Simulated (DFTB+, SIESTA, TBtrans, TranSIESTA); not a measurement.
# Transport through Au chain with one S atom in line (relaxed at zero bias, lead layers held)

Aim: how much does the transmission of Au chain with one S atom in line (relaxed at zero bias, lead layers held) hang on the level of theory, and what does each level cost? The current runs along the third cell vector; the first and last atoms are layers of the leads.

Main program and level: SIESTA 5.4.2, TranSIESTA 5.4.2, TBtrans 5.4.2, DFTB+ 25.1 and DFTB+ 25.1, with a numpy script; PBE, numerical atomic orbitals (DZP), PseudoDojo norm-conserving files converted to PSML; other levels are named step by step, in the first sound run; inputs show where later runs differ.

This is a report of a sequence of runs, with most program output left out.

## Step 1: Starting point

The cell holds 11 atoms: 10 Au and 1 S. Cell: a = 9.000 Å, b = 9.000 Å, c = 27.993 Å, α = 90.0°, β = 90.0°, γ = 90.0°. Regions: left electrode layer, 3 atoms (3 Au); scattering region, 5 atoms (4 Au and 1 S); right electrode layer, 3 atoms (3 Au). Vacuum lies along a and b. The structure's axis is c.

## Step 2: Relaxation with the leads held

The cell was put together by a script, and a conductance hangs on how the channel binds, so the channel relaxes first, in a cell of fixed length. The input lists the atoms that are held; the electrode layers are among them, since they must match the electrode run.

RELAX.fdf

```
SystemLabel RELAX
NumberOfAtoms 11
NumberOfSpecies 2
%block ChemicalSpeciesLabel
  1 79 Au
  2 16 S
%endblock ChemicalSpeciesLabel
LatticeConstant 1.0 Ang
%block LatticeVectors
  9.000000 0.000000 0.000000
  0.000000 9.000000 0.000000
  0.000000 0.000000 27.992800
%endblock LatticeVectors
AtomicCoordinatesFormat Ang
%block AtomicCoordinatesAndAtomicSpecies
  4.500000 4.500000 1.300000 1
  4.500000 4.500000 3.900000 1
  4.500000 4.500000 6.500000 1
  4.500000 4.500000 9.100000 1
  4.500000 4.500000 11.700000 1
  4.500000 4.500000 13.996400 2
  4.500000 4.500000 16.292800 1
  4.500000 4.500000 18.892800 1
  4.500000 4.500000 21.492800 1
  4.500000 4.500000 24.092800 1
  4.500000 4.500000 26.692800 1
%endblock AtomicCoordinatesAndAtomicSpecies
XC.Functional GGA
XC.Authors PBE
PAO.BasisSize DZP
PAO.EnergyShift 0.01 Ry
PAO.SplitNorm 0.15
Mesh.Cutoff 300 Ry
ElectronicTemperature 800 K
Spin non-polarized
MaxSCFIterations 100
SCF.MustConverge false
SCF.DM.Tolerance 0.0002
SCF.H.Tolerance 0.002 eV
SCF.Mixer.Method Pulay
SCF.Mixer.Weight 0.1
SCF.Mixer.History 10
WriteMullikenPop 1
%block kgrid.MonkhorstPack
  1 0 0 0.0
  0 1 0 0.0
  0 0 4 0.0
%endblock kgrid.MonkhorstPack
Diag.ParallelOverK true
MD.TypeOfRun Broyden
MD.Steps 40
MD.MaxForceTol 0.05 eV/Ang
MD.MaxDispl 0.15 Ang
Geometry.Must.Converge false
WriteForces true
WriteMDXmol true
%block Geometry.Constraints
  atom [1 -- 3]
  atom [9 -- 11]
%endblock Geometry.Constraints
```

Launch:

```console
$ OMP_NUM_THREADS=1 siesta RELAX.fdf > relax.out
```

Elapsed: 1.8 min, on 1 MPI rank of Intel Xeon 6975P-C (Granite Rapids), shared host; peak memory 0.53 GiB.

Step by step:

```
step  energy less that of the first step (eV)
   1                                   0.0000
   2                                  -0.0078
   3                                  -0.0222
```

The atoms that moved most (Å):

```
atom     dx     dy      dz  length
 Au4  0.000  0.000   0.042   0.042
 Au8  0.000  0.000  -0.042   0.042
 Au5  0.000  0.000   0.027   0.027
 Au7  0.000  0.000  -0.027   0.027
```

The relaxed structure:

```xyz
11
Lattice="9.0000 0.0000 0.0000 0.0000 9.0000 0.0000 0.0000 0.0000 27.9928" Properties=species:S:1:pos:R:3
Au    4.5000    4.5000    1.3000
Au    4.5000    4.5000    3.9000
Au    4.5000    4.5000    6.5000
Au    4.5000    4.5000    9.1418
Au    4.5000    4.5000   11.7265
S     4.5000    4.5000   13.9964
Au    4.5000    4.5000   16.2663
Au    4.5000    4.5000   18.8510
Au    4.5000    4.5000   21.4928
Au    4.5000    4.5000   24.0928
Au    4.5000    4.5000   26.6928
```

This step gave:

```yaml
free_energy: -40588.5765 eV
fermi_energy: -5.157 eV
orbitals: 203
largest_force_component_on_a_free_atom: 0.04868 eV/Å
geometry_steps: 4
```

The path lists 3 of the run's 4 geometries; the energy of the last one is missing from the table. From the first geometry to the last the energy changes by -0.0245 eV.

## Step 3: One principal layer of the lead

This step: PBE, numerical atomic orbitals (DZP), PseudoDojo norm-conserving files converted to PSML; periodic bulk run (SIESTA 5.4.2).

System of this step: principal layer of the lead. The cell holds 3 atoms: 3 Au. Its edges and angles: a = 9.000 Å, b = 9.000 Å, c = 7.800 Å, α = 90.0°, β = 90.0°, γ = 90.0°. Vacuum lies along a and b. The structure's axis is c.

First the electrode alone: a periodic run of one principal layer, saved for the self-energies. Its Fermi level is the reference for all that follows.

ELEC.fdf

```
SystemLabel ELEC
NumberOfAtoms 3
NumberOfSpecies 2
%block ChemicalSpeciesLabel
  1 79 Au
  2 16 S
%endblock ChemicalSpeciesLabel
LatticeConstant 1.0 Ang
%block LatticeVectors
  9.000000 0.000000 0.000000
  0.000000 9.000000 0.000000
  0.000000 0.000000 7.800000
%endblock LatticeVectors
AtomicCoordinatesFormat Ang
%block AtomicCoordinatesAndAtomicSpecies
  4.500000 4.500000 1.300000 1
  4.500000 4.500000 3.900000 1
  4.500000 4.500000 6.500000 1
%endblock AtomicCoordinatesAndAtomicSpecies
XC.Functional GGA
XC.Authors PBE
PAO.BasisSize DZP
PAO.EnergyShift 0.01 Ry
PAO.SplitNorm 0.15
Mesh.Cutoff 300 Ry
ElectronicTemperature 300 K
Spin non-polarized
MaxSCFIterations 200
SCF.MustConverge true
SCF.DM.Tolerance 0.0001
SCF.H.Tolerance 0.001 eV
SCF.Mixer.Method Pulay
SCF.Mixer.Weight 0.1
SCF.Mixer.History 10
WriteMullikenPop 1
%block kgrid.MonkhorstPack
  1 0 0 0.0
  0 1 0 0.0
  0 0 40 0.0
%endblock kgrid.MonkhorstPack
Diag.ParallelOverK true
TS.HS.Save true
```

Launch:

```console
$ OMP_NUM_THREADS=1 siesta ELEC.fdf > dzp.lead.out
```

Elapsed: 9.5 s, on 1 MPI rank; peak memory 0.27 GiB.

Numbers from this step:

| Property | Result |
| --- | --- |
| free energy | -12086.7071 eV |
| Fermi energy | -5.226 eV |
| orbitals | 57 |
| largest coupling past the next principal layer | 0 eV |

SIESTA lists orbital radii in bohr. The longest on the lead's atoms, 6.13 bohr, is 3.24 Å, so two such orbitals overlap up to 6.49 Å; the nearest atoms of layers two apart are 10.40 Å apart. The projectors of the pseudopotentials let the Hamiltonian reach a little farther than the overlap.

A principal layer may touch only the next one. The stored Hamiltonian has no element past the next layer.

## Step 4: Self-consistent junction, 0 V, case PBE, DZP

This step: PBE, numerical atomic orbitals (DZP), PseudoDojo norm-conserving files converted to PSML; open system by non-equilibrium Green functions (TranSIESTA 5.4.2).

System of this step: Au chain with one S atom in line as built, then relaxed. The cell holds 11 atoms: 10 Au and 1 S. Cell: a = 9.000 Å, b = 9.000 Å, c = 27.993 Å, α = 90.0°, β = 90.0°, γ = 90.0°. Regions: left electrode layer, 3 atoms (3 Au); scattering region, 5 atoms (4 Au and 1 S); right electrode layer, 3 atoms (3 Au). Vacuum lies along a and b. The structure's axis is c.

The scattering region is made self-consistent with the leads attached; the density comes from a contour in the complex plane, and the charge is free to flow in or out.

DEV.fdf

```
SystemLabel DEV
NumberOfAtoms 11
NumberOfSpecies 2
%block ChemicalSpeciesLabel
  1 79 Au
  2 16 S
%endblock ChemicalSpeciesLabel
LatticeConstant 1.0 Ang
%block LatticeVectors
  9.000000 0.000000 0.000000
  0.000000 9.000000 0.000000
  0.000000 0.000000 27.992800
%endblock LatticeVectors
AtomicCoordinatesFormat Ang
%block AtomicCoordinatesAndAtomicSpecies
  4.500000 4.500000 1.300000 1
  4.500000 4.500000 3.900000 1
  4.500000 4.500000 6.500000 1
  4.500000 4.500000 9.141835 1
  4.500000 4.500000 11.726524 1
  4.500000 4.500000 13.996400 2
  4.500000 4.500000 16.266276 1
  4.500000 4.500000 18.850965 1
  4.500000 4.500000 21.492800 1
  4.500000 4.500000 24.092800 1
  4.500000 4.500000 26.692800 1
%endblock AtomicCoordinatesAndAtomicSpecies
XC.Functional GGA
XC.Authors PBE
PAO.BasisSize DZP
PAO.EnergyShift 0.01 Ry
PAO.SplitNorm 0.15
Mesh.Cutoff 300 Ry
ElectronicTemperature 300 K
Spin non-polarized
MaxSCFIterations 200
SCF.MustConverge true
SCF.DM.Tolerance 0.002
SCF.H.Tolerance 0.03 eV
TS.SCF.DM.Tolerance 0.0001
TS.SCF.H.Tolerance 2.205e-04 Ry
SCF.Mixer.Method Pulay
SCF.Mixer.Weight 0.1
SCF.Mixer.History 10
WriteMullikenPop 1
%block kgrid.MonkhorstPack
  1 0 0 0.0
  0 1 0 0.0
  0 0 6 0.0
%endblock kgrid.MonkhorstPack
%block TS.Elecs
  Left
  Right
%endblock TS.Elecs
%block TS.Elec.Left
  HS ELEC.TSHS
  chemical-potential Left
  semi-inf-direction -A3
  electrode-position 1
  bulk true
  Eta 0.0001 eV
  Out-of-core true
  tbt.Out-of-core false
%endblock TS.Elec.Left
%block TS.Elec.Right
  HS ELEC.TSHS
  chemical-potential Right
  semi-inf-direction +A3
  electrode-position end -1
  bulk true
  Eta 0.0001 eV
  Out-of-core true
  tbt.Out-of-core false
%endblock TS.Elec.Right
%block TS.ChemPots
  Left
  Right
%endblock TS.ChemPots
%block TS.ChemPot.Left
  mu V/2
  contour.eq
    begin
      C-Left
      T-Left
    end
%endblock TS.ChemPot.Left
%block TS.Contour.C-Left
  part circle
  from -130.0 eV + V/2 to -10 kT + V/2
  points 40
  method g-legendre
%endblock TS.Contour.C-Left
%block TS.Contour.T-Left
  part tail
  from prev to inf
  points 10
  method g-fermi
%endblock TS.Contour.T-Left
%block TS.ChemPot.Right
  mu -V/2
  contour.eq
    begin
      C-Right
      T-Right
    end
%endblock TS.ChemPot.Right
%block TS.Contour.C-Right
  part circle
  from -130.0 eV - V/2 to -10 kT - V/2
  points 40
  method g-legendre
%endblock TS.Contour.C-Right
%block TS.Contour.T-Right
  part tail
  from prev to inf
  points 10
  method g-fermi
%endblock TS.Contour.T-Right
TS.Elecs.Neglect.Principal true
TS.Contours.Eq.Pole 2.5 eV
%block TS.Contours.nEq
  neq
%endblock TS.Contours.nEq
%block TS.Contour.nEq.neq
  part line
  from -|V|/2 - 5 kT to |V|/2 + 5 kT
  delta 0.02 eV
  method mid-rule
%endblock TS.Contour.nEq.neq
Diag.ParallelOverK true
SaveElectrostaticPotential true
DM.UseSaveDM true
SolutionMethod transiesta
TS.Voltage 0 eV
TS.SCF.dQ.Converge false
TS.Contours.nEq.Eta 0.005 eV
```

Launch:

```console
$ OMP_NUM_THREADS=1 siesta DEV.fdf > dzp.scf0.out
```

Elapsed: 74 s, on 1 MPI rank; peak memory 0.52 GiB.

Numbers from this step:

```
orbitals                         : 203
excess charge of the open region : -0.0102 e
```

The open region is not held to a fixed charge; it ends 0.010 electron under neutrality, which is small.

## Step 5: Transmission at zero bias, case PBE, DZP

This step: PBE, numerical atomic orbitals (DZP), PseudoDojo norm-conserving files converted to PSML; open system by non-equilibrium Green functions (TBtrans 5.4.2).

With the Hamiltonian fixed, the transmission follows on an energy grid along the real axis; no further self-consistency is needed.

TBT.fdf

```
TS.Voltage 0 eV
%block TBT.k
  1 0 0 0.0
  0 1 0 0.0
  0 0 1 0.0
%endblock TBT.k
%block TBT.Contour.line
  from -2.0125 eV to 2.0125 eV
  delta 0.025 eV
  method mid-rule
%endblock TBT.Contour.line
TBT.T.Bulk true
TBT.DOS.Gf true
TBT.T.Eig 3
TBT.Elecs.Eta 0.0001 eV
TBT.DOS.A true
TBT.Current.Orb true
%include DEV.fdf
```

Launch:

```console
$ OMP_NUM_THREADS=1 tbtrans TBT.fdf > dzp.tbt0.out
```

The job ended after 2.8 s (1 MPI rank; peak memory 0.19 GiB).

Numbers from this step:

```yaml
transmission_at_the_fermi_level: 0.6246
open_channels_of_the_lead: 0.9996
conductance: 0.7439 G₀
thermopower: 29.98 μV/K
```

One spin. The transmission by energy, zero at the Fermi level:

```
energy (eV)  transmission
     -2.000          1.58
     -1.800          1.46
     -1.600          1.31
     -1.450          1.57
     -1.400          1.06
     -1.200         0.463
     -1.175         0.581
     -1.000          1.31
     -0.800          1.18
     -0.600          1.07
     -0.400          1.03
     -0.200          1.06
      0.000         0.625
      0.200         0.593
      0.400         0.560
      0.600         0.531
      0.800         0.507
      1.000         0.485
      1.200         0.466
      1.400         0.450
      1.600         0.435
      1.800         0.421
      2.000         0.407
```

Mulliken DOS an atom, one spin over height of the atomic layer and energy from the Fermi level.

Ten even steps from '0' (0.04 states/eV) to '9' (4.21 states/eV), each cell a mean:
```
00000
00000
00000
00000
00000
00000
00000
00000
00000
00000
00000
11311
10101
20002
30003
50005
91019
61016
24042
21012
21012
21012
```
Columns: height of the atomic layer (Å) from 9.14 to 18.9 (not evenly spaced); rows upwards: energy from the Fermi level (eV) from -2 to 2.

One spin. The open channels of the lead by energy, zero at the Fermi level:

```
energy (eV)  open channels of the lead
     -2.000                       3.00
     -1.900                       3.00
     -1.800                       3.00
     -1.700                       3.00
     -1.600                       3.00
     -1.500                       3.00
     -1.400                       3.00
     -1.300                       3.00
     -1.200                       3.00
     -1.100                       4.99
     -1.000                       5.99
     -0.900                       5.99
     -0.800                       5.99
     -0.700                       4.00
     -0.600                       4.00
     -0.500                       4.00
     -0.400                       4.00
     -0.300                       4.00
     -0.200                       4.00
     -0.100                       3.00
      0.000                      1.000
      0.100                      1.000
      0.200                      1.000
      0.300                      1.000
      0.400                      1.000
      0.500                      1.000
      0.600                      1.000
      0.700                      1.000
      0.800                      1.000
      0.900                      1.000
      1.000                      1.000
      1.100                      1.000
      1.200                      1.000
      1.300                      1.000
      1.400                      1.000
      1.500                      1.000
      1.600                      1.000
      1.700                      1.000
      1.800                      1.000
      1.900                      1.000
      2.000                      1.000
```

The eigenchannel transmission by energy, zero at the Fermi level:

```
energy (eV)  channel 1  channel 2  channel 3
     -2.000      0.878      0.350      0.350
     -1.900      0.820      0.357      0.357
     -1.800      0.755      0.352      0.352
     -1.700      0.695      0.340      0.340
     -1.600      0.673      0.321      0.321
     -1.500      0.816      0.298      0.298
     -1.400      0.509      0.275      0.275
     -1.300      0.252      0.252    0.00738
     -1.200      0.231      0.231     6.1e-4
     -1.100      0.213      0.213     0.0122
     -1.000      0.910      0.198      0.198
     -0.900      0.874      0.185      0.185
     -0.800      0.828      0.177      0.177
     -0.700      0.780      0.171      0.171
     -0.600      0.737      0.169      0.169
     -0.500      0.702      0.171      0.171
     -0.400      0.675      0.177      0.177
     -0.300      0.654      0.190      0.190
     -0.200      0.639      0.212      0.212
     -0.100      0.636      0.236      0.236
      0.000      0.625     3.3e-5     3.3e-5
      0.100      0.609     1.3e-8     1.3e-8
      0.200      0.593    9.8e-10    9.8e-10
      0.300      0.576    1.9e-10    1.9e-10
      0.400      0.560    5.7e-11    5.7e-11
      0.500      0.545    2.1e-11    2.1e-11
      0.600      0.531    9.5e-12    9.5e-12
      0.700      0.519    4.8e-12    4.8e-12
      0.800      0.507    2.6e-12    2.6e-12
      0.900      0.495    1.5e-12    1.5e-12
      1.000      0.485    9.8e-13    9.8e-13
      1.100      0.475    6.5e-13    6.5e-13
      1.200      0.466    4.5e-13    4.5e-13
      1.300      0.458    3.3e-13    3.3e-13
      1.400      0.450    2.5e-13    2.5e-13
      1.500      0.442    1.9e-13    1.9e-13
      1.600      0.435    1.6e-13    1.6e-13
      1.700      0.427    1.3e-13    1.3e-13
      1.800      0.421    1.1e-13    1.1e-13
      1.900      0.414    9.7e-14    9.7e-14
      2.000      0.407    8.8e-14    8.8e-14
```

The conductance is 0.744 G0. That is a thermal mean; T at the Fermi level itself gives 0.625 G0. By hand: With G0 = 2e²/h = 77.48 µS, G = 0.744 × 77.48 µS = 57.6 µS, a resistance of 17.3 kΩ.

## Step 6: Self-consistent junction, 0 V, case basis SZP

This step: PBE, numerical atomic orbitals (SZP), PseudoDojo norm-conserving files converted to PSML; open system by non-equilibrium Green functions (TranSIESTA 5.4.2).

Changed here: basis SZP. A smaller basis is cheaper as a rule and a larger one more complete; the conductance shows what that is worth. The electrode was run again at this level first.

Edit DEV.fdf of step 4 so:

```diff
@@ -29,3 +29,3 @@
 XC.Authors PBE
-PAO.BasisSize DZP
+PAO.BasisSize SZP
 PAO.EnergyShift 0.01 Ry
```

Launch:

```console
$ OMP_NUM_THREADS=1 siesta DEV.fdf > szp.scf0.out
```

Wall time 88 s (1 MPI rank); peak memory 0.51 GiB.

Numbers from this step:

- orbitals: 139
- excess charge of the open region: -0.00876 e

The open region is not held to a fixed charge; it ends 0.0088 electron under neutrality, which is small. The largest force on an atom between the electrode layers and over 3 Å from them is 0.60 eV/Å.

## Step 7: T(E) at 0 V, case basis SZP

This step: PBE, numerical atomic orbitals (SZP), PseudoDojo norm-conserving files converted to PSML; open system by non-equilibrium Green functions (TBtrans 5.4.2).

TBT.fdf is that of step 5.

Launch:

```console
$ OMP_NUM_THREADS=1 tbtrans TBT.fdf > szp.tbt0.out
```

Elapsed: 1.5 s, on 1 MPI rank; peak memory 0.19 GiB.

One spin. Transmission against energy, zero at the Fermi level:

energy (eV), transmission and a bar from the least value:
```
   -2.000       1.68 ##############################
   -1.800       1.63 #############################
   -1.600       1.50 ##########################
   -1.400       1.43 #########################
   -1.275       1.59 ############################
   -1.200       0.99 ###############
   -1.000       0.50 ####
   -0.800       0.48 ####
   -0.750       1.33 ######################
   -0.600       1.23 ####################
   -0.400       1.14 ##################
   -0.200       1.15 ##################
    0.000       0.57 ######
    0.200       0.55 #####
    0.400       0.53 #####
    0.600       0.50 ####
    0.800       0.47 ###
    1.000       0.45 ###
    1.200       0.42 ##
    1.400       0.39 ##
    1.600       0.37 #
    1.800       0.34 #
    2.000       0.32
```

The conductance is 0.660 G0, 11 % under that of the case PBE, DZP. That is a thermal mean; T at the Fermi level itself gives 0.569 G0.

## Step 8: The junction as a periodic cell, case GFN1-xTB

This step: GFN1-xTB Hamiltonian of the periodic cell between leads' self-energies (DFTB+ 25.1).

Changed here: GFN1-xTB. A Hamiltonian on the same geometry shows what the approximation costs. The periodic cell gives self-consistent charges, from which the Hamiltonian is then written out; one principal layer of the lead was run in the same way.

dftb_in.hsd

```
Geometry = GenFormat {
  <<< "geo.gen"
}
Hamiltonian = xTB {
  Method = "GFN1-xTB"
  SccTolerance = 1e-06
  MaxSccIterations = 300
  Mixer = Broyden {
    MixingParameter = 0.1
  }
  Filling = Fermi {
    Temperature [K] = 300
  }
  KPointsAndWeights = SupercellFolding {
    1 0 0
    0 1 0
    0 0 2
    0.0 0.0 0.0
  }
}
Options {
  WriteChargesAsText = Yes
}
Analysis {
  MullikenAnalysis = Yes
  PrintForces = Yes
}
ParserOptions {
  ParserVersion = 14
}
```

geo.gen

```
11 S
  Au S
   1 1     4.500000     4.500000     1.300000
   2 1     4.500000     4.500000     3.900000
   3 1     4.500000     4.500000     6.500000
   4 1     4.500000     4.500000     9.141835
   5 1     4.500000     4.500000    11.726524
   6 2     4.500000     4.500000    13.996400
   7 1     4.500000     4.500000    16.266276
   8 1     4.500000     4.500000    18.850965
   9 1     4.500000     4.500000    21.492800
  10 1     4.500000     4.500000    24.092800
  11 1     4.500000     4.500000    26.692800
  0.0 0.0 0.0
  9.000000 0.000000 0.000000
  0.000000 9.000000 0.000000
  0.000000 0.000000 27.992800
```

Launch:

```console
$ OMP_NUM_THREADS=1 dftb+ > dftb.out
```

This step gave:

```yaml
fermi_energy: -11.01 eV
```

(Part 1 of 2 ends here.)

[Logs are printed without paths, hosts, clocks, repeated set-up lines and the standing remarks that a program may print on its own settings, such as how far it seeks lower states.]

[Hosts, paths, dates, database ids (printed as entryN), source tags and the programs' standing remarks are cut or masked in the printed files.]
